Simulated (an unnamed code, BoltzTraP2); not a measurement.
# GaBAs2 (invented, CuAu-ordered zincblende type): band edges, effective masses and transport, part 3 of 3

How do electrons and holes move in GaBAs2 (invented, CuAu-ordered zincblende type)? Find the band edges, their curvature and the transport coefficients against doping.

unnamed code; DFT PBE, scalar-relativistic, plane waves, PAW.

So far, gap on the ground-state mesh (eV): step 2 (a first look on a coarse mesh) 0.872; step 3 (rough relaxation) 0.455; step 4 (relaxation) 0.424; step 6 (band mesh and path) 0.424; step 7 (effective masses) 0.424. Also hole density-of-states mass at 300 K (m_e): step 8 (Boltzmann transport at constant relaxation time) 0.749.

### 9. BoltzTraP2

BoltzTraP2 reads the same dense bands, as an independent check.

This step: DFT PBE, scalar-relativistic, plane waves, PAW; rigid bands, constant relaxation time (BoltzTraP2 26.3.1).

Started as:

```bash
$ btp2 -vv -n 2 interpolate -m 5 -e -0.1 -E 0.1 boltztrap.boltztrap
$ btp2 -vv -n 2 integrate interpolation.bt2 250:800:250
```

Numbers of over 12 decimals in the logs are rounded to 6 here.

The program printed:

```text
[... loader messages cut ...]
INFO    │ successfully loaded a VASP calculation
INFO    │ Fermi energy: 0.357424
INFO    │ Number of independent second-order linear response tensors: 2
INFO    │ Nvalence (before BANDANA) = 46.0
INFO    │ BANDANA output
INFO    │ 20 0.170618 0.327444 True
INFO    │ 21 0.187940 0.349622 True
INFO    │ 22 0.187940 0.349622 True
INFO    │ 23 0.365220 0.506420 True
INFO    │ 24 0.375708 0.506420 True
INFO    │ 25 0.384988 0.519098 True
INFO    │ 26 0.409487 0.537200 True
INFO    │ Nvalence (after BANDANA chops off low and high lying bands) = 6.0
INFO    │ there are 315 irreducible k points in the input
INFO    │ 1575 irreducible k points have been requested
INFO    │ 16 unique rotations
INFO    │ 25200 total k points in the sphere
INFO    │ 1868 irreducible k points have been generated
INFO    │ the interpolation took 0.254 s
INFO    │ about to save the results to <dir>
INFO    │ saving the results took 0.0634 s
INFO    │ successfully loaded a BT2 calculation
INFO    │ Fermi energy: 0.357424
INFO    │ sucessfully loaded interpolation.bt2
INFO    │ rebuilding the bands took 0.321 s
INFO    │ computing the DOS took 0.162 s
INFO    │ smoothing the DOS took 0.000454 s
INFO    │ Temperatures: [250. 500. 750.]
INFO    │ Fermi level from DFT: 0.357424
INFO    │ Refined Fermi level: 0.357509
INFO    │ Intrinsic chemical potential for each T: [0.35750852 0.35750852 0.35859108]
INFO    │ Chemical potentials: [0.19259783 0.1929933  0.19338877 0.19378424 0.19417971 0.19457518
INFO    │  ...
INFO    │ computing the FD moments took 0.19 s
INFO    │ trace output file: interpolation.trace
INFO    │ conductivity/seebeck output file: interpolation.condtens
INFO    │ Hall coefficient output file: interpolation.halltens
INFO    │ JSON output file: interpolation.btj
```

The job ended after 3.9 s (2 threads of Intel Xeon 6975P-C (Granite Rapids), shared host; peak memory 0.65 GiB; 4.2 s of CPU time).

Resolved: 1.6 or more steps of the interpolation mesh to the thermal or Fermi wavevector, and some 400 points in the thermal shell; interpolated between the rows of .condtens and .halltens to the stated doping; y agrees with x. Transport, by row:

| T (K) | doping (cm^-3, + holes) | mu - E_VBM (eV) | S x (uV/K) | S z (uV/K) | sigma/tau x (1/(Ω m s)) | sigma/tau z (1/(Ω m s)) | kappa_e/tau x (W/(m K s)) | kappa_e/tau z (W/(m K s)) | R_H xyz, B along z (cm³/C) | resolved by the mesh |
| --- | --- | --- | --- | --- | --- | --- | --- | --- | --- | --- |
| 250 | -1.00e21 | 0.8313 | -37.3 | -80.4 | 7.53e19 | 4.25e19 | 4.84e14 | 3.06e14 | -0.00385 | no |
| 250 | -3.00e20 | 0.7181 | -79.7 | -69.3 | 2.22e19 | 2.83e19 | 1.62e14 | 8.73e13 | -0.0155 | no |
| 250 | -1.00e20 | 0.631 | -100.4 | -23.6 | 6.98e18 | 8.40e18 | 5.16e13 | 7.54e13 | -0.06 | no |
| 250 | -3.00e19 | 0.5406 | -90.5 | -114 | 2.37e18 | 3.94e18 | 1.40e13 | 2.09e13 | -0.195 | no |
| 250 | -1.00e19 | 0.4778 | -139.4 | -111.2 | 7.50e17 | 1.45e18 | 4.45e12 | 8.45e12 | -0.634 | no |
| 250 | -1.00e18 | 0.4045 | -304.6 | -332.9 | 7.35e16 | 1.34e17 | 4.32e11 | 4.28e11 | -6.71 | no |
| 250 | 1.00e18 | 0.0547 | 487.1 | 406.2 | 5.56e16 | 9.16e16 | 3.73e11 | 3.58e11 | 1.99 | no |
| 250 | 1.00e19 | -0.0019 | 295.7 | 206.3 | 6.25e17 | 9.16e17 | 3.87e12 | 4.15e12 | 0.24 | no |
| 250 | 3.00e19 | -0.041 | 204.8 | 131 | 2.46e18 | 2.59e18 | 1.27e13 | 1.31e13 | 0.102 | no |
| 250 | 1.00e20 | -0.1099 | 80 | 67 | 1.30e19 | 7.15e18 | 5.24e13 | 4.68e13 | 0.0397 | no |
| 250 | 3.00e20 | -0.2199 | 28.6 | 31.4 | 2.52e19 | 1.72e19 | 1.80e14 | 1.26e14 | 0.0116 | no |
| 250 | 1.00e21 | -0.4236 | 14.3 | 6.7 | 6.88e19 | 5.32e19 | 4.48e14 | 2.98e14 | 0.00281 | no |
| 500 | -1.00e21 | 0.8189 | -97.3 | -90.4 | 7.59e19 | 4.88e19 | 9.22e14 | 6.67e14 | -0.0037 | no |
| 500 | -3.00e20 | 0.6955 | -144.8 | -105.3 | 2.31e19 | 2.11e19 | 3.11e14 | 2.52e14 | -0.0143 | no |
| 500 | -1.00e20 | 0.6021 | -176.7 | -116.3 | 7.46e18 | 9.03e18 | 1.24e14 | 1.32e14 | -0.0519 | no |
| 500 | -3.00e19 | 0.5109 | -208 | -164.5 | 2.25e18 | 3.47e18 | 4.00e13 | 4.25e13 | -0.191 | no |
| 500 | -1.00e19 | 0.4428 | -268.8 | -230.9 | 7.52e17 | 1.25e18 | 1.29e13 | 1.50e13 | -0.596 | no |
| 500 | -1.00e18 | 0.3319 | -423.6 | -405.2 | 7.75e16 | 1.32e17 | 2.48e12 | 2.43e12 | -5.74 | no |
| 500 | 1.00e18 | 0.1494 | 527.4 | 461.9 | 9.22e16 | 8.48e16 | 1.76e12 | 2.31e12 | 3.53 | no |
| 500 | 1.00e19 | 0.0462 | 345.1 | 296.9 | 9.34e17 | 8.05e17 | 7.37e12 | 7.58e12 | 0.375 | no |
| 500 | 3.00e19 | -0.011 | 246.5 | 209.6 | 3.01e18 | 2.34e18 | 2.32e13 | 2.26e13 | 0.126 | no |
| 500 | 1.00e20 | -0.0936 | 135 | 129.3 | 1.09e19 | 7.09e18 | 9.41e13 | 7.46e13 | 0.0374 | no |
| 500 | 3.00e20 | -0.2109 | 75.4 | 77.4 | 2.70e19 | 1.84e19 | 3.30e14 | 2.16e14 | 0.00995 | no |
| 500 | 1.00e21 | -0.4175 | 39 | 49.1 | 7.07e19 | 5.12e19 | 8.89e14 | 6.22e14 | 0.00263 | no |
| 750 | -1.00e21 | 0.7988 | -136.1 | -121 | 7.50e19 | 5.00e19 | 1.26e15 | 9.49e14 | -0.00362 | yes |
| 750 | -3.00e20 | 0.6618 | -198.8 | -153.6 | 2.28e19 | 1.92e19 | 4.49e14 | 3.94e14 | -0.0137 | no |
| 750 | -1.00e20 | 0.5578 | -253.5 | -188.4 | 7.55e18 | 7.94e18 | 1.82e14 | 1.74e14 | -0.0466 | no |
| 750 | -3.00e19 | 0.4577 | -318.3 | -249.5 | 2.27e18 | 2.80e18 | 6.68e13 | 6.29e13 | -0.167 | yes |
| 750 | -1.00e19 | 0.3779 | -372.5 | -314.3 | 7.83e17 | 1.02e18 | 3.78e13 | 3.15e13 | -0.481 | yes |
| 750 | -1.00e18 | 0.2674 | -101.4 | -195.1 | 2.43e17 | 2.74e17 | 5.86e13 | 4.60e13 | -0.447 | no |
| 750 | 1.00e18 | 0.2206 | 212.3 | 83.1 | 2.66e17 | 2.46e17 | 5.32e13 | 4.97e13 | 0.527 | no |
| 750 | 1.00e19 | 0.1122 | 362.7 | 330.4 | 1.00e18 | 7.58e17 | 2.52e13 | 2.54e13 | 0.341 | yes |
| 750 | 3.00e19 | 0.035 | 282.5 | 264.4 | 2.97e18 | 2.14e18 | 4.14e13 | 3.62e13 | 0.12 | yes |
| 750 | 1.00e20 | -0.0663 | 181.6 | 177.8 | 9.91e18 | 6.69e18 | 1.38e14 | 1.05e14 | 0.0352 | no |
| 750 | 3.00e20 | -0.194 | 111.1 | 114.6 | 2.66e19 | 1.79e19 | 4.38e14 | 3.05e14 | 0.00995 | no |
| 750 | 1.00e21 | -0.4059 | 65.2 | 73.2 | 7.04e19 | 5.06e19 | 1.31e15 | 8.99e14 | 0.00245 | yes |

### 10. What came out

```yaml
gap: 0.424 eV, indirect
valence_band_maximum: Γ
conduction_band_minimum: M
electron_masses_m: 0.163, 0.335, 0.335
hole_masses_along_100_from_the_top_branch_down_m: 2.43, 0.059
hole_masses_along_001_from_the_top_branch_down_m: 0.302, 0.302
seebeck_coefficient_at_300_k_n_type_1e19_cm_minus3_x_y_z: -161, -161, -148 µV/K
seebeck_coefficient_at_300_k_p_type_1e19_cm_minus3_x_y_z: 264, 264, 234 µV/K
```

In words: GaBAs2 (invented, CuAu-ordered zincblende type) has an indirect gap of 0.42 eV at this level, from Γ to M, with conductivity masses of 0.25 mₑ (from the curvature) for electrons and 0.32 mₑ (thermal average) for holes. The conduction valley is anisotropic: its heaviest mass is 2.1 times its lightest. A second conduction valley lies only 0.157 eV higher and fills at high doping or temperature. The valence top is 2-fold degenerate, so holes have several branches whose masses depend on direction. At 1e20 cm⁻³ and 300 K the power factor over τ is about equal for electrons and holes. At low doping and high temperature, carriers excited across this gap cut the Seebeck coefficient and raise the Lorenz number. Between 1e17 and 1e18 cm⁻³ the Seebeck coefficient of holes falls by 197 µV/K, the (k/e) ln 10 = 198 µV/K a decade of a non-degenerate gas. The order of the valleys is fragile: by their volume potentials in PBE the R valley drops below the M valley at a volume change of about +4.0 %. Semilocal functionals usually give gaps that are too small, and light masses that are too light along with them. Spin–orbit coupling is left out, which can shift and split bands of the heavier elements. The structure was built on a prototype and is not known to exist; its stability against other structures was not tested.

[Launcher and loader lines and one remark on files are left out of these logs.]

[Logs are printed without paths, hosts, clocks, repeated set-up lines and the standing remarks that a program may print on its own settings, such as how far it seeks lower states.]

[Hosts, paths, dates, database ids (printed as entryN), source tags and the programs' standing remarks are cut or masked in the printed files.]
